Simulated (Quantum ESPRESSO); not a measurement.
# Core-hole calculation of the Sb K edge in Sb (Antimony, Pm-3m), part 2 of 3

What does one-electron theory with a core hole give for the Sb K edge of Sb (Antimony, Pm-3m)?

Quantum ESPRESSO 7.5; X-ray absorption near-edge structure, plane-wave PAW PBEsol, one-electron final states by a Lanczos continued fraction.

So far. Step 2 (The field without a hole): The mesh shows no gap, so the system is treated as a metal and the core electron is put at the Fermi level (neutral cell). Step 3 (Spectrum without a core hole, Sb atom 1): Main maxima below 30 eV (height): 4.2 eV (1.17) and 22.6 eV (1.01). A K edge sees empty p states on the absorber.

This is not the structure that Sb takes at ambient pressure and room temperature (space group No. 166); it is a model or a phase of other conditions.

**6. Supercell with XCH, Sb atom 1**

Level of this step: plane-wave PAW DFT, PBEsol, scalar-relativistic, self-consistent field (Quantum ESPRESSO).

The holes are 5.5 Å apart. The excited electron is kept in the cell, where it fills the lowest empty states and screens the hole.

scf.in

```
&control
   calculation='scf', prefix='x', pseudo_dir='../pp', outdir='tmp', tprnfor=.true.
/
&system
   ibrav=0, nat=4, ntyp=2, nbnd=15
   ecutwfc=40, ecutrho=220
   occupations='smearing', smearing='mv', degauss=0.015
/
&electrons
   conv_thr=4.0e-08, electron_maxstep=120
   mixing_beta=0.5
/
ATOMIC_SPECIES
Sb0 1.0 Sb.pbesol-n-kjpaw-1sch.UPF
Sb 1.0 Sb.pbesol-n-kjpaw.UPF
CELL_PARAMETERS angstrom
  3.16000000 3.16000000 3.16000000
  -3.16000000 3.16000000 -3.16000000
  -3.16000000 -3.16000000 3.16000000
ATOMIC_POSITIONS crystal
Sb0  0.00000000 0.00000000 0.00000000
Sb   0.00000000 0.50000000 0.50000000
Sb   0.50000000 0.00000000 0.50000000
Sb   0.50000000 0.50000000 0.00000000
K_POINTS automatic
6 6 6 0 0 0
```

On the command line:

```sh
$ OMP_NUM_THREADS=1 mpirun --oversubscribe --bind-to none -np 4 pw.x -nk 4 -in scf.in > scf.out
```

Output:

```text
     [... banner and references ...]
[banner, memory and clock lines left out]
using ibrav=0 with symmetry is DISCOURAGED, use correct ibrav instead

     G-vector sticks info

     bravais-lattice index     =            0
     lattice parameter (alat)  =      10.3430  a.u.
     unit-cell volume          =     851.7612 (a.u.)^3
     number of atoms/cell      =            4
     number of atomic types    =            2
     number of electrons       =        21.00
     number of Kohn-Sham states=           15
     kinetic-energy cutoff     =      40.0000  Ry
     charge density cutoff     =     220.0000  Ry
     scf convergence threshold =      4.0E-08
     mixing beta               =       0.5000
     number of iterations used =            8  plain     mixing
     Exchange-correlation= SLA  PW   PSX  PSC
                           (   1   4  10   8   0   0   0)

     celldm(1)=  10.343001  celldm(2)=   0.000000  celldm(3)=   0.000000
     celldm(4)=   0.000000  celldm(5)=   0.000000  celldm(6)=   0.000000

     crystal axes: (cart. coord. in units of alat)
               a(1) = (   0.577350   0.577350   0.577350 )
               a(2) = (  -0.577350   0.577350  -0.577350 )
               a(3) = (  -0.577350  -0.577350   0.577350 )

     reciprocal axes: (cart. coord. in units 2 pi/alat)
               b(1) = ( -0.000000  0.866025  0.866025 )
               b(2) = ( -0.866025  0.866025  0.000000 )
               b(3) = ( -0.866025 -0.000000  0.866025 )

     PseudoPot. #1 for Sb:     Pseudo is Projector augmented-wave + core cor, Zval =  6.0

     PseudoPot. #2 for Sb:     Pseudo is Projector augmented-wave + core cor, Zval =  5.0

[...]
k = 0.0000 0.4330-0.1443 (  3637 PWs)   bands (ev):

[...]
k = 0.8660-0.2887-0.2887 (  3610 PWs)   bands (ev):

[...]
k = 0.7217-0.2887-0.1443 (  3625 PWs)   bands (ev):

[...]
k = 0.0000 0.5774-0.0000 (  3644 PWs)   bands (ev):

[...]
k = 0.8660-0.1443-0.1443 (  3622 PWs)   bands (ev):

    -5.3407  -3.9088  -3.6492  -0.0405   0.7340   1.0888   1.1414   3.8429
     4.3997   4.6960   8.9922   9.0006   9.8706   9.9000  10.0566

          k = 0.8660-0.8660-0.8660 (  3564 PWs)   bands (ev):

    -5.3067  -3.7297  -3.7297   0.5613   0.5613   0.5613   0.5995   4.1679
     4.1679   4.1679   9.9921   9.9921   9.9921  11.0100  11.0100

     the Fermi energy is     6.1480 ev

!    total energy              =   -1339.28888711 Ry
     total all-electron energy =    -49580.677385 Ry
     estimated scf accuracy    <          4.3E-09 Ry
     smearing contrib. (-TS)   =      -0.00135856 Ry
     internal energy E=F+TS    =   -1339.28752855 Ry

     The total energy is F=E-TS. E is the sum of the following terms:
     one-electron contribution =      17.47799506 Ry
     hartree contribution      =       2.25738258 Ry
     xc contribution           =     -47.53436414 Ry
     ewald contribution        =     -52.56979370 Ry
     one-center paw contrib.   =   -1258.91874836 Ry

     convergence has been achieved in   7 iterations

     Forces acting on atoms (cartesian axes, Ry/au):

     atom    1 type  1   force =    -0.00000000   -0.00000000    0.00000000
     atom    2 type  2   force =    -0.00000000   -0.00000000   -0.00000000
     atom    3 type  2   force =    -0.00000000    0.00000000    0.00000000
     atom    4 type  2   force =    -0.00000000   -0.00000000    0.00000000

     Total force =     0.000000     Total SCF correction =     0.000000

     XML data file, charge density, pseudopotentials, collected wavefunctions
```

Run time: 8 s. Hardware: 4 MPI ranks of Intel Xeon Platinum 8375C at 2.90GHz (Ice Lake), shared host; peak memory 0.11 GiB.

Energy with the hole: -674579.481 eV, cores included.

**7. Spectrum with XCH, Sb atom 1**

The Lanczos recursion gives the spectrum without computing empty bands; each polarisation needs a run of its own on the full k mesh. xe0 is set between filled and empty states, and states below it are cut, here at the Fermi level, which holds the excited electron. The file of filecore holds the core orbital, taken from the hole-free data set.

xspectra.in

```
&input_xspectra
   calculation='xanes_dipole', edge='K'
   prefix='x', outdir='tmp', xiabs=1, xe0=6.148
   xonly_plot=.false., x_save_file='xanes.sav'
   xniter=3000, xcheck_conv=20, xerror=0.005
   xcoordcrys=.false., xepsilon(1)=1, xepsilon(2)=0, xepsilon(3)=0
/
&plot
   xnepoint=501, xemin=-10, xemax=70, terminator=.true., cut_occ_states=.true.
   xgamma=0.4
/
&pseudos
   filecore='../Sb.wfc'
/
&cut_occ
   cut_desmooth=0.1, cut_stepl=0.05, cut_stepu=0.05, cut_ierror=1e-5
/
5 5 5 0 0 0
```

On the command line:

```sh
$ OMP_NUM_THREADS=1 mpirun --oversubscribe --bind-to none -np 4 xspectra.x -nk 4 -in xspectra.in > xspectra.out
```

Output:

```text
     [... banner and references ...]
Reading input_file

     calculation: xanes_dipole

     xepsilon  [cartesian coordinates]:   1.000000   0.000000   0.000000

     xonly_plot: FALSE
        => complete calculation: Lanczos + spectrum plot

     filecore (core-wavefunction file): ../Sb.wfc

     main plot parameters:
        cut_occ_states: TRUE
        gamma_mode:  constant
        -> using xgamma [eV]:  0.40
        xemin [eV]: -10.00
        xemax [eV]:  70.00
        xnepoint:  501
        xe0 [eV]:   6.148000 (energy zero read in input file)

     WARNING: variable ef_r is obsolete

                      Reading SCF save directory: x.save

     tmp/x.save/

     Exchange-correlation= PBESOL
                           (   1   4  10   8   0   0   0)

     G-vector sticks info

                           Getting the Fermi energy

     From SCF save directory:
        ehomo [eV]:    6.3214 (highest occupied level)
        elumo [eV]:    6.5716 (lowest occupied level)
        ef    [eV]:    6.3214

     -> ef (in eV) will be written in x_save_file

                           Energy zero of the spectrum

     -> ef will NOT be used as energy zero of the spectrum
       (because xe0 read in input file)

     G-vector sticks info

     bravais-lattice index     =            0
     lattice parameter (alat)  =      10.3430  a.u.
     unit-cell volume          =     851.7612 (a.u.)^3
     number of atoms/cell      =            4
     number of atomic types    =            2
     number of electrons       =        21.00
     number of Kohn-Sham states=           15
     kinetic-energy cutoff     =      40.0000  Ry
     charge density cutoff     =     220.0000  Ry
     Exchange-correlation= PBESOL
                           (   1   4  10   8   0   0   0)

     celldm(1)=  10.343001  celldm(2)=   0.000000  celldm(3)=   0.000000
     celldm(4)=   0.000000  celldm(5)=   0.000000  celldm(6)=   0.000000

     crystal axes: (cart. coord. in units of alat)
               a(1) = (   0.577350   0.577350   0.577350 )
               a(2) = (  -0.577350   0.577350  -0.577350 )
               a(3) = (  -0.577350  -0.577350   0.577350 )

     reciprocal axes: (cart. coord. in units 2 pi/alat)
               b(1) = ( -0.000000  0.866025  0.866025 )
               b(2) = ( -0.866025  0.866025  0.000000 )
               b(3) = ( -0.866025 -0.000000  0.866025 )

     PseudoPot. #1 for Sb:     Pseudo is Projector augmented-wave + core cor, Zval =  6.0

     PseudoPot. #2 for Sb:     Pseudo is Projector augmented-wave + core cor, Zval =  5.0

     atomic species   valence    mass     pseudopotential
     Sb0               6.00     1.00000     Sb( 1.00)
     Sb                5.00     1.00000     Sb( 1.00)

     48 Sym. Ops., with inversion, found

   Cartesian axes

     site n.     atom                  positions (alat units)
         1        Sb0    tau(   1) = (   0.0000000   0.0000000   0.0000000  )
         2        Sb     tau(   2) = (  -0.5773503   0.0000000   0.0000000  )
         3        Sb     tau(   3) = (   0.0000000   0.0000000   0.5773503  )
         4        Sb     tau(   4) = (   0.0000000   0.5773503   0.0000000  )

     number of k points=   125  Marzari-Vanderbilt smearing, width (Ry)=  0.0150

     Number of k-points >= 100: set verbosity='high' to print them.

     Dense  grid:    47177 G-vectors     FFT dimensions: (  50,  50,  50)

     Smooth grid:    29101 G-vectors     FFT dimensions: (  45,  45,  45)

     The potential is recalculated from file :
     tmp/x.save/charge-density

     Starting wfcs are   16 atomic wfcs
     Checking if some PAW data can be deallocated...

               Reading core wavefunction file for the absorbing atom

     ../Sb.wfc successfully read

                              Attributing the PAW radii
                     for the absorbing atom [units: Bohr radius]

        PAW proj 1: r_paw(l= 0)= 3.15  (1.5*r_cut)
        PAW proj 2: r_paw(l= 0)= 3.15  (1.5*r_cut)
        PAW proj 3: r_paw(l= 1)= 3.75  (1.5*r_cut)
        PAW proj 4: r_paw(l= 1)= 3.75  (1.5*r_cut)
        PAW proj 5: r_paw(l= 2)= 3.90  (1.5*r_cut)
        PAW proj 6: r_paw(l= 2)= 3.90  (1.5*r_cut)

        NB: The calculation will not necessary use all these r_paw values.
            - For a edge in the electric-dipole approximation,
              only the r_paw(l=1) values are used.
            - For a K edge in the electric-quadrupole approximation,
              only the r_paw(l=2) values are used.

            - For a L2 or L3 edge in the electric-quadrupole approximation,

              all projectors (s, p and d) are used.

                          Starting XANES calculation
                     in the electric dipole approximation

     Method of calculation based on the Lanczos recursion algorithm
        - STEP 1: Construction of a kpoint-dependent Lanczos basis,
          in which the Hamiltonian is tridiagonal (each 'iter'
          corresponds to the calculation of one more Lanczos vector)
        - STEP 2: Calculation of the cross-section as a continued fraction
          averaged over the k-points.

     ... Begin STEP 1 ...

        Radial transition matrix element(s) used in the calculation of the
        initial vector of the Lanczos basis (|tilde{phi}_abs> normalized)
        | For PAW proj. (l=1) #1: radial matrix element =   0.001052704
        | For PAW proj. (l=1) #2: radial matrix element =   0.001498281

NB: the    32 k-point are not all listed below because npool=  4
        |-------------------------------------------------------------
        ! k-point #     1:  (-0.0000,  0.0000,  0.0000),  0.0160,   1
        |-------------------------------------------------------------
 okvan= T
        |   Norm of the initial Lanczos vector: 0.15815140E-02
        |   Estimated error at iter     20:   1.00951060
        |   Estimated error at iter     40:   0.45919189
        |   Estimated error at iter     60:   0.28692425
        |   Estimated error at iter     80:   0.17808598
        |   Estimated error at iter    100:   0.05036740
[...]
!   => CONVERGED at iter    140 with error=  0.00000215
        |-------------------------------------------------------------
        ! k-point #     2:  (-0.1732, -0.0000,  0.1732),  0.0160,   1
        |-------------------------------------------------------------
 okvan= T
        |   Norm of the initial Lanczos vector: 0.15815195E-02
[...]
!   => CONVERGED at iter    400 with error=  0.00409081
        |-------------------------------------------------------------
     [... 29 further k-points ...]
        ! k-point #    32:  (-0.3464,  0.3464,  0.3464),  0.0160,   1
        |-------------------------------------------------------------
 okvan= T
        |   Norm of the initial Lanczos vector: 0.15815191E-02
[...]
|   Estimated error at iter    400:   0.00615125
        |   Estimated error at iter    420:   0.00568624
        |   Estimated error at iter    440:   0.00583362
        !   => CONVERGED at iter    460 with error=  0.00251631

     Results of STEP 1 successfully written in x_save_file
     x_save_file name:
     ->  xanes.sav
     x_save_file version:  2

     ... End STEP 1 ...

     ... Begin STEP 2 ...

     The spectrum is calculated using the following parameters:
        xe0 [eV]:    6.1480
        the occupied states are elimintate from the spectrum
        xemin [eV]: -10.00
        xemax [eV]:  70.00
        xnepoint:  501
        constant broadening parameter [eV]:    0.400
        Core level energy [eV]: -0.3049E+05
         (from electron binding energy of neutral atoms in X-ray data booklet)

     Cross-section successfully written in xanes.dat

     ... End STEP 2 ...

                                END JOB XSpectra
```

The job ended after 31 s (4 MPI ranks; peak memory 0.1 GiB).

The Sb K spectrum, Sb atom 1, excited-electron core hole (neutral cell) (energy from the energy zero of the input (xe0, at the border of filled and empty states); intensity scaled to a mean of 1 over the first 20 eV; folded afterwards to Lorentzian half width 4.58 eV; the points at xe0, where the cut of filled states can leave a spike, are interpolated):

```
E (eV)  intensity
 -2.00       0.57
 -1.25       0.66
 -0.50       0.75
  0.25       0.85
  1.00       0.95
  1.75       1.03
  2.50       1.08
  3.25       1.11
  4.00       1.11
  4.75       1.09
  5.50       1.05
  6.25       1.02
  7.00       0.99
  7.75       0.97
  8.50       0.96
  9.25       0.95
 10.00       0.95
 10.75       0.94
 11.50       0.95
 12.25       0.95
 13.00       0.95
 13.75       0.96
 14.50       0.97
 15.25       0.98
 16.00       0.99
 16.75       1.01
 17.50       1.02
 18.25       1.04
 19.00       1.05
 19.75       1.06
 20.50       1.07
 21.25       1.07
 22.00       1.07
 22.75       1.06
 23.50       1.05
 24.25       1.04
 25.00       1.03
 25.75       1.01
 26.50       1.00
 27.25       0.98
 28.00       0.97
 28.75       0.97
 29.50       0.96
 30.25       0.96
 31.00       0.95
 31.75       0.95
```

Main maxima below 30 eV (height): 3.6 eV (1.11) and 21.4 eV (1.07). 

**8. Spectrum with XCH, other settings, Sb atom 1**

A test of how far the spectrum depends on this setting.

Changed against the first core-hole run: k mesh from sound to coarse.

xspectra.in: that of step 7 with these lines changed.

```diff
@@ -17,2 +17,2 @@
 /
-5 5 5 0 0 0
+4 4 4 0 0 0
```

Output:

```text
     [... banner and references ...]
Reading input_file

     calculation: xanes_dipole

     xepsilon  [cartesian coordinates]:   1.000000   0.000000   0.000000

     xonly_plot: FALSE
        => complete calculation: Lanczos + spectrum plot

     filecore (core-wavefunction file): ../Sb.wfc

     main plot parameters:
        cut_occ_states: TRUE
        gamma_mode:  constant
        -> using xgamma [eV]:  0.40
        xemin [eV]: -10.00
        xemax [eV]:  70.00
        xnepoint:  501
        xe0 [eV]:   6.148000 (energy zero read in input file)

[...]
x_save_file name:
     ->  xanes.sav
     x_save_file version:  2

     ... End STEP 1 ...

     ... Begin STEP 2 ...

     The spectrum is calculated using the following parameters:
        xe0 [eV]:    6.1480
        the occupied states are elimintate from the spectrum
        xemin [eV]: -10.00
        xemax [eV]:  70.00
        xnepoint:  501
        constant broadening parameter [eV]:    0.400
        Core level energy [eV]: -0.3049E+05
         (from electron binding energy of neutral atoms in X-ray data booklet)

     Cross-section successfully written in xanes.dat

     ... End STEP 2 ...

                                END JOB XSpectra
```

The job ended after 16 s (4 MPI ranks; peak memory 0.1 GiB; 65 s of CPU time).

These settings depart from the first run's and aren't meant as converged.

Against the first run the r.m.s. difference is 2 %. The highest intensity below 24 eV goes from 3.6 eV (1.11) to 3.3 eV (1.14).

```csv
E (eV),first run,this run
-2.0,0.57,0.62
-0.5,0.75,0.81
1.0,0.95,1.00
2.5,1.08,1.12
4.0,1.11,1.13
5.5,1.05,1.06
7.0,0.99,0.99
8.5,0.96,0.95
10.0,0.95,0.94
11.5,0.95,0.93
13.0,0.95,0.94
14.5,0.97,0.95
16.0,0.99,0.98
17.5,1.02,1.00
19.0,1.05,1.03
20.5,1.07,1.05
22.0,1.07,1.05
23.5,1.05,1.03
25.0,1.03,1.00
26.5,1.00,0.97
28.0,0.97,0.95
29.5,0.96,0.94
31.0,0.95,0.93
```

**9. Spectrum with XCH, other settings, Sb atom 1**

A test of how far the spectrum depends on this setting.

Changed against the first core-hole run: reconstruction radius r_paw to 5 bohr.

xspectra.in: that of step 8 with these lines changed.

```diff
@@ -12,3 +12,3 @@
 &pseudos
-   filecore='../Sb.wfc'
+   filecore='../Sb.wfc', r_paw(1)=5
 /
```

Output:

```text
     [... banner and references ...]
Reading input_file

     calculation: xanes_dipole

     xepsilon  [cartesian coordinates]:   1.000000   0.000000   0.000000

     xonly_plot: FALSE
        => complete calculation: Lanczos + spectrum plot

     filecore (core-wavefunction file): ../Sb.wfc

     main plot parameters:
        cut_occ_states: TRUE
        gamma_mode:  constant
        -> using xgamma [eV]:  0.40
        xemin [eV]: -10.00
        xemax [eV]:  70.00
        xnepoint:  501
        xe0 [eV]:   6.148000 (energy zero read in input file)

[...]
x_save_file name:
     ->  xanes.sav
     x_save_file version:  2

     ... End STEP 1 ...

     ... Begin STEP 2 ...

     The spectrum is calculated using the following parameters:
        xe0 [eV]:    6.1480
        the occupied states are elimintate from the spectrum
        xemin [eV]: -10.00
        xemax [eV]:  70.00
        xnepoint:  501
        constant broadening parameter [eV]:    0.400
        Core level energy [eV]: -0.3049E+05
         (from electron binding energy of neutral atoms in X-ray data booklet)

     Cross-section successfully written in xanes.dat

     ... End STEP 2 ...

                                END JOB XSpectra
```

It took 14 s on 4 MPI ranks; peak memory 0.1 GiB; 56 s of CPU time.

A radius that reaches the neighbours lies outside the range of the PAW reconstruction, so the change is an artefact.

This run also has another mesh (4×4×4 against 5×5×5), so part of the 50 % r.m.s. difference comes from the mesh. The highest intensity below 24 eV goes from 3.6 eV (1.11) to 2.5 eV (1.79).

| E (eV) | first run | this run |
| --- | --- | --- |
| -2.0 | 0.57 | 1.03 |
| -0.5 | 0.75 | 1.36 |
| 1.0 | 0.95 | 1.66 |
| 2.5 | 1.08 | 1.79 |
| 4.0 | 1.11 | 1.69 |
| 5.5 | 1.05 | 1.44 |
| 7.0 | 0.99 | 1.19 |
| 8.5 | 0.96 | 0.99 |
| 10.0 | 0.95 | 0.84 |
| 11.5 | 0.95 | 0.72 |
| 13.0 | 0.95 | 0.64 |
| 14.5 | 0.97 | 0.57 |
| 16.0 | 0.99 | 0.53 |
| 17.5 | 1.02 | 0.49 |
| 19.0 | 1.05 | 0.47 |
| 20.5 | 1.07 | 0.46 |
| 22.0 | 1.07 | 0.45 |
| 23.5 | 1.05 | 0.45 |
| 25.0 | 1.03 | 0.45 |
| 26.5 | 1.00 | 0.46 |
| 28.0 | 0.97 | 0.47 |
| 29.5 | 0.96 | 0.50 |
| 31.0 | 0.95 | 0.54 |

[end of part 2 of 3]

[Banner, clock and machine lines of the logs are left out without a mark of their own.]

[Logs are printed without paths, hosts, clocks, repeated set-up lines and the standing remarks that a program may print on its own settings, such as how far it seeks lower states.]

[Hosts, paths, dates, database ids (printed as entryN), source tags and the programs' standing remarks are cut or masked in the printed files.]

[Lists of maxima count a maximum above −3 eV only where it reaches 4 % of the highest in the window and stands out from its surroundings by 2 % of it (1.5 % where it reaches 55 %); shoulders and weaker maxima are passed over, and of the rest the first, up to two pre-edge ones and the few strongest are named.]
